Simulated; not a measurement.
# Calculated records

```xyz
4
Lattice="4.181 0.000 0.000 0.000 4.181 0.000 0.000 0.000 3.515" Properties=species:S:1:pos:R:3 pbc="T T T" subject="LaScN2 (built on the sites of a database entry of LaN): the cell at rest" method="DFT PBEsol, scalar-relativistic, plane waves, PAW" program="unnamed code" settings_of_one_run="cutoff 420 eV, 12×12×12 k-mesh, fixed occupations, PAW set soft 2" cost="5 runs, 73 s in all on 4 threads of Arm Neoverse V1, shared host (the runs of this entry)" notes="The structure was built from a prototype and need not be the compound’s stable phase. Spin-orbit coupling is left out, which can matter for the heavy elements here. The starting cell was built on a prototype and not taken from a measurement, so the phase need not exist." space_group_after_relaxation_within_0p01_a="P4mm" lattice_constant_a="4.181 Å" lattice_constant_b="4.181 Å" lattice_constant_c="3.515 Å" volume_per_atom="15.4 Å³" gap_on_the_k_mesh="0.348 eV"
La    2.090    0.000    1.032
Sc    0.000    2.090    2.844
N     2.090    2.090   -0.180
N     0.000    0.000   -0.180
```

[Logs are printed without paths, hosts, clocks, repeated set-up lines and the standing remarks that a program may print on its own settings, such as how far it seeks lower states.]

[Hosts, paths, dates, database ids (printed as entryN), source tags and the programs' standing remarks are cut or masked in the printed files.]
